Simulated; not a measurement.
In doubt: masses and optical values from hybrid runs of this build are listed as unsure (in some of the runs), which bears on the screening that GW takes from such a start.

Two G0W0 runs on BP (honeycomb monolayer).

The cell holds 2 atoms: 1 B and 1 P. Cell: a = 3.213 Å, b = 3.213 Å, c = 23.200 Å, α = 90.0°, β = 90.0°, γ = 120.0°. Vacuum lies along c.

```xyz
2
Lattice="3.2134 0.0000 0.0000 -1.6067 2.7829 0.0000 0.0000 0.0000 23.2000" Properties=species:S:1:pos:R:3
B     0.0000    1.8553   11.6000
P     1.6067    0.9276   11.6000
```

The structure was relaxed with PBE. The runs that relaxed it are not among those shown.

The first (start HSE06, 6×6×1 mesh, 186 empty bands, screening to 54 eV, PAW set soft_1 files; 4 threads of Arm Neoverse V1, shared host) gave, on its mesh: starting gap 1.36 eV, G0W0 gap 1.83 eV, mean of 1 + 4πα/V (set by the cell height) 3.04, 75 s.

**Question.** The second changes start from HSE06 to PBE and frequency model from contour deformation to plasmon pole. What does it give?

It gave: starting gap 0.88 eV, G0W0 gap 1.48 eV, mean of 1 + 4πα/V (set by the cell height) 5.27, 22 s. The G0W0 gap moves by −0.35 eV, −0.48 eV from the start and +0.12 eV from the correction. Σc changes by +0.04 eV at the valence top and −0.11 eV at the conduction bottom, and Σx − Vxc between them by +0.28 eV.

Limits: not at the basis limit; coarse mesh for a sheet.

[Paths, hosts, dates, memory and timing lines, banners, echoed tables and standing remarks are left out of the program output.]

[Logs are printed without paths, hosts, clocks, repeated set-up lines and the standing remarks that a program may print on its own settings, such as how far it seeks lower states.]

[Runs of the session that timed out or met a known fault of the program may be left out.]

[Cells called generated may have been cut or substituted from an entry of the Crystallography Open Database or the Materials Project.]

[Hosts, paths, dates, database ids (printed as entryN), source tags and the programs' standing remarks are cut or masked in the printed files.]
